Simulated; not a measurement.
## One crystal, many levels of theory: GaP (zincblende (110) film, 5 layers)

Which level of theory is worth its cost for the gap of GaP (zincblende (110) film, 5 layers)?

Method: density functionals, hybrids and G0W0, plane waves, PAW.

Report form: the programs' logs are mostly left out.

**1. The starting structure**

The cell holds 10 atoms: 5 Ga and 5 P. Its edges and angles: a = 3.854 Å, b = 5.450 Å, c = 39.100 Å, α = 90.0°, β = 90.0°, γ = 90.0°. It derives from GaP. Vacuum lies along c.

The structure was relaxed with LDA (ions only). The runs that relaxed it are not among those shown. The default PAW set here is soft_2. Its files were made with PBE. The Coulomb interaction is cut off across the vacuum.

**2. LDA on the 6×4×1 mesh**

Levels along a band path, at the cheap level, show where the edges lie and whether the meshes to come will hold them.

This step: DFT, LDA, plane waves, PAW.

input.yaml

```yaml
crystal:
  lattice:
    - [3.8540855109, 0.0, 0.0]
    - [0.0, 5.4505, 0.0]
    - [0.0, 0.0, 39.1]
  atoms:
    - { symbol: Ga, position: [0.0, 0.0531789809, 0.414009429] }
    - { symbol: P, position: [0.5, 0.2578852108, 0.3983916418] }
    - { symbol: Ga, position: [0.5, 0.478742144, 0.4500694113] }
    - { symbol: P, position: [0.0, 0.7262558096, 0.4515372254] }
    - { symbol: Ga, position: [0.0, -0.0166443254, 0.5] }
    - { symbol: P, position: [0.5, 0.2345200346, 0.5] }
    - { symbol: Ga, position: [0.5, 0.478742144, 0.5499305887] }
    - { symbol: P, position: [0.0, 0.7262558096, 0.5484627746] }
    - { symbol: Ga, position: [0.0, 0.0531789809, 0.585990571] }
    - { symbol: P, position: [0.5, 0.2578852108, 0.6016083582] }
  periodic: [true, true, false]
kpoints:
  mp_grid: { grid: [6, 4, 1] }
  band_path:
    path: [[0, 0, 0], [0.5, 0, 0], [0.5, 0.5, 0], [0, 0.5, 0], [0, 0, 0]]
    npoints: 6
hamiltonian:
  xc: lda
scf:
  occupations: { method: fermi_dirac, width: 0.02 }
  n_extra_bands: 7
output:
  eigenvalues: true
  write_density: true
  write_potential: true
  elf: true
  volumetric_format: npy
```

Started as:

```bash
> dft run input.yaml --threads 3 --pin off --max-ram 64512MiB --backend cuda --events-out ev --progress --plain --runs-dir out --devices 1 --max-vram 24GiB  # rebuilt from the run's record
```

It took 5.8 s on 1 × NVIDIA H100 80GB HBM3 (shared by 3 runs) with 3 threads of AMD EPYC 7R13 (Zen 3), shared host; peak memory 1.3 GiB; 7.5 s of CPU time.

This step gave:

```yaml
filled_bands: 45
gap: 0.8838 eV
valence_top_at: Γ
conduction_bottom_at: X
least_direct_gap: 1.487 eV
cell_height: 39.1 Å
thickness_between_outer_atoms: 7.946 Å
ionisation_potential_top_face: 5.559 eV
electron_affinity_top_face: 4.675 eV
```

The gap is indirect, with the least direct gap 0.60 eV higher.

**3. LDA+SOC on the 6×4×1 mesh**

The many-body steps leave out spin-orbit coupling, so its effect is taken from a two-component run, with twice the bands.

This step: DFT, LDA with spin-orbit coupling, plane waves, PAW.

Edit input.yaml of step 2 so:

```diff
@@ -20,4 +20,4 @@
   band_path:
-    path: [[0, 0, 0], [0.5, 0, 0], [0.5, 0.5, 0], [0, 0.5, 0], [0, 0, 0]]
-    npoints: 6
+    path: [[0.0, 0.0, 0.0], [0.5, 0.0, 0.0], [0.5, 0.5, 0.0], [0.0, 0.5, 0.0]]
+    npoints: 1
 hamiltonian:
@@ -26,8 +26,7 @@
   occupations: { method: fermi_dirac, width: 0.02 }
-  n_extra_bands: 7
+  n_extra_bands: 14
+magnetization:
+  noncollinear: true
+  spin_orbit: true
 output:
   eigenvalues: true
-  write_density: true
-  write_potential: true
-  elf: true
-  volumetric_format: npy
```

The job ended after 7.3 s (1 × NVIDIA H100 80GB HBM3 (shared by 3 runs) with 3 threads; peak memory 1.4 GiB).

Numbers from this step:

```yaml
gap: 0.8820 eV
valence_top_at: Γ
conduction_bottom_at: X
least_direct_gap: 1.487 eV
cell_height: 39.1 Å
thickness_between_outer_atoms: 7.946 Å
ionisation_potential_top_face: 5.557 eV
electron_affinity_top_face: 4.675 eV
```

The gap is that of LDA.

**4. HSE06 on the 6×4×1 mesh**

The screened hybrid is the usual rung above semilocal functionals: a quarter of exact exchange, cut off beyond a few ångström.

This step: DFT, HSE06, plane waves, PAW.

Edit input.yaml of step 3 so:

```diff
@@ -23,10 +23,11 @@
 hamiltonian:
-  xc: lda
+  xc: hse06
 scf:
-  occupations: { method: fermi_dirac, width: 0.02 }
-  n_extra_bands: 14
-magnetization:
-  noncollinear: true
-  spin_orbit: true
+  occupations: { method: fixed }
+  n_extra_bands: 7
 output:
   eigenvalues: true
+  write_density: true
+  write_potential: true
+  elf: true
+  volumetric_format: npy
```

Elapsed: 59 s, on 1 × NVIDIA H100 80GB HBM3 (shared by 3 runs) with 3 threads; peak memory 2.4 GiB.

Numbers from this step:

| Quantity | Value |
| --- | --- |
| gap | 1.611 eV |
| valence top at | Γ |
| conduction bottom at | X |
| least direct gap | 2.249 eV |
| ionisation potential (top face) | 5.871 eV |
| electron affinity (top face) | 4.260 eV |

The gap stands +0.73 eV against LDA.

**5. G0W0@LDA, 6×4×1 mesh, 866 empty bands, screening to 60 eV**

Now the one-shot GW correction: screening in the RPA, then the self-energy of the levels asked for.

This step: G0W0 on LDA, plane waves, PAW.

Edit input.yaml of step 4 so:

```diff
@@ -19,15 +19,12 @@
   mp_grid: { grid: [6, 4, 1] }
-  band_path:
-    path: [[0.0, 0.0, 0.0], [0.5, 0.0, 0.0], [0.5, 0.5, 0.0], [0.0, 0.5, 0.0]]
-    npoints: 1
 hamiltonian:
-  xc: hse06
+  xc: lda
 scf:
   occupations: { method: fixed }
-  n_extra_bands: 7
-output:
-  eigenvalues: true
-  write_density: true
-  write_potential: true
-  elf: true
-  volumetric_format: npy
+  convergence: { dr2_threshold: 1.0e-10 }
+gw:
+  n_empty_bands: 866
+  ecut_chi: 60.0
+  qp_bands: [v2, c2]
+  qp_kpoints: band_edges
+  screening: { model: contour_deformation }
```

It took 67 s on 1 × NVIDIA H100 80GB HBM3 (shared by 3 runs) with 3 threads; peak memory 6.1 GiB; 2 min of CPU time.

This step gave:

| Property | Result |
| --- | --- |
| bands summed | 911 |
| plane waves in the screening matrix | 887 |
| G0W0 gap on the mesh | 1.653 eV |
| k of the valence top | 0, 0, 0 |
| k of the conduction bottom | -0.5, 0, 0 |
| starting gap on the mesh | 0.8838 eV |
| least direct G0W0 gap on the computed points | 2.367 eV |

The gap on the mesh goes from 0.88 eV to 1.65 eV, a correction of +0.77 eV. Between the two edge states, bare exchange in place of the xc potential would open the gap by 5.24 eV, and correlation takes back 4.47 eV.

**6. Gap and cost by level**

Times are wall times on 1 × NVIDIA H100 80GB HBM3 (shared by 3 runs) with 3 threads of AMD EPYC 7R13 (Zen 3), shared host, good to a factor of about two. G0W0 rows are gaps on the mesh, lowered by the amount that the mesh misses the start's edges, a rough step that assumes the same correction there, and left as they are where G0W0 moved an edge. Each GW time includes its own self-consistent start, and the row with a band path holds that path's cost.

```tsv
level	mesh	empty bands, cutoff	gap (eV)	least direct gap (eV)	time
LDA	6×4×1	-	0.88	1.49	5.8 s
LDA+SOC	6×4×1	-	0.88	1.49	7.3 s
HSE06	6×4×1	-	1.61	2.25	59 s
G0W0@LDA	6×4×1	866, 60 eV	1.65	-	67 s
```

**7. What came out**

```
LDA              : 0.88 eV
LDA+SOC          : 0.88 eV
HSE06            : 1.61 eV
G0W0@LDA         : 1.65 eV (911 bands)
how G0W0 is read : gap on the mesh, lowered by the amount that the mesh misses the start's edges, a rough step that assumes the same correction there
known limits     : not at the basis limit; coarse mesh for a sheet; no spin-orbit coupling
```

In words: The lowest rung within 0.25 eV of G0W0@LDA is HSE06 (1.61 eV). Of the functionals, HSE06 lies nearest G0W0@LDA (−0.04 eV). Spin-orbit coupling changes the LDA gap by −0.002 eV; only rows marked SOC hold it. Bands and cutoff are finite, so the gap is not at the basis limit. The miss can reach some tenths of an eV and take either sign; the mesh is an error of its own. In a film the band edges may be surface states, so its gap need not approach the bulk's. At these cutoffs the gaps of films stand short of the band limit, often by tenths of an eV, while the trend with thickness is less touched. The mesh in the plane is coarse for a sheet; gap and any exciton binding can still move on denser ones.

[Paths, hosts, dates, memory and timing lines, banners, echoed tables and standing remarks are left out of the program output.]

[Logs are printed without paths, hosts, clocks, repeated set-up lines and the standing remarks that a program may print on its own settings, such as how far it seeks lower states.]

[Runs of the session that timed out or met a known fault of the program may be left out.]

[Cells called generated may have been cut or substituted from an entry of the Crystallography Open Database or the Materials Project.]

[Hosts, paths, dates, database ids (printed as entryN), source tags and the programs' standing remarks are cut or masked in the printed files.]
